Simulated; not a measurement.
Records of electronic-structure calculations.

**Simulated STM of Fe(110)-(rectangular two-atom cell)-Na surface alloy**

The cell holds 8 atoms: 7 Fe and 1 Na. Its edges and angles: a = 4.059 Å, b = 2.870 Å, c = 23.932 Å, α = 90.0°, β = 90.0°, γ = 90.0°. Vacuum lies along c.

```
Fe Na
1.0
     4.05879    0.00000    0.00000
     0.00000    2.87000    0.00000
     0.00000    0.00000   23.93219
Fe Na
7 1
Direct
  0.00000 0.00000 0.35517
  0.50000 0.50000 0.35517
  0.00000 0.50000 0.43997
  0.50000 0.00000 0.43997
  0.00000 0.00000 0.51507
  0.50000 0.50000 0.52507
  0.00000 0.50000 0.58489
  0.50000 0.00000 0.64733
```

- method: plane-wave DFT, LDA, built-in PAW; Tersoff-Hamann images (and 4 further levels or steps)
- program: unnamed code
- settings of one run: cutoff 420 eV, 16×20×1 k-mesh, Fermi-Dirac occupations, smearing width 0.05 eV, collinear spin, surface Fe(110)-(rectangular two-atom cell)-Na surface alloy, biases (-0.05, -0.4, -1.2, 0.05, 0.4, 1.2) V, heights (2.5, 4) Å, PAW set soft 2, starting moments 2.5 2.5 2.5 2.5 2.5 2.5 2.5 0 μB
- cost: 6 runs, 44 min in all on 4 threads of Arm Neoverse V1, shared host (the runs of this entry)
- notes: The run is spin-polarised, with a total moment of 16.75 μB a cell (absolute 17.15). The program’s warnings: moment headroom below auto and xc potential rough in thin density. Windows of 0.1 eV or less hold few states of the mesh, so their images are sensitive to sampling. The in-plane cell was held at the value typed in, not relaxed.
- work function: 3.00 eV
- filled states, sample bias -0.05 V, setpoint the mean density at 2.5 Å: corrugation 0.025 Å, highest 1.4 Å off the nearest upper atom (Fe)
- filled states, sample bias -0.05 V, setpoint the mean density at 4 Å: corrugation 0.017 Å, highest 1.4 Å off the nearest upper atom (Fe)
- filled states, sample bias -0.4 V, setpoint the mean density at 2.5 Å: corrugation 0.038 Å, highest over Na
- filled states, sample bias -0.4 V, setpoint the mean density at 4 Å: corrugation 0.011 Å, highest over Na
- filled states, sample bias -1.2 V, setpoint the mean density at 2.5 Å: corrugation 0.046 Å, highest 1.4 Å off the nearest upper atom (Na)
- filled states, sample bias -1.2 V, setpoint the mean density at 4 Å: corrugation 0.015 Å, highest over Na
- empty states, sample bias +0.05 V, setpoint the mean density at 2.5 Å: corrugation 0.14 Å, highest over Na
- empty states, sample bias +0.05 V, setpoint the mean density at 4 Å: corrugation 0.043 Å, highest over Na
- empty states, sample bias +0.4 V, setpoint the mean density at 2.5 Å: corrugation 0.022 Å, highest over Fe
- empty states, sample bias +0.4 V, setpoint the mean density at 4 Å: corrugation 0.022 Å, highest over Fe
- empty states, sample bias +1.2 V, setpoint the mean density at 2.5 Å: corrugation 0.12 Å, highest 1.4 Å off the nearest upper atom (Na)
- empty states, sample bias +1.2 V, setpoint the mean density at 4 Å: corrugation 0.037 Å, highest 1.4 Å off the nearest upper atom (Na)

The bright spots lie over a site between the upper atoms or, by bias and height, over Na in the filled states and over Na or, by bias and height, over Fe or, by bias and height, over a site between the upper atoms in the empty states, with corrugations from 0.011 to 0.14 Å. Between 3 and 5 Å the density falls as exp(−2κz) with κ from 0.73 to 0.92 Å⁻¹, so the current drops by a factor of 4.3 to 6.3 per ångström.

[Logs are printed without paths, hosts, clocks, repeated set-up lines and the standing remarks that a program may print on its own settings, such as how far it seeks lower states.]

[Hosts, paths, dates, database ids (printed as entryN), source tags and the programs' standing remarks are cut or masked in the printed files.]
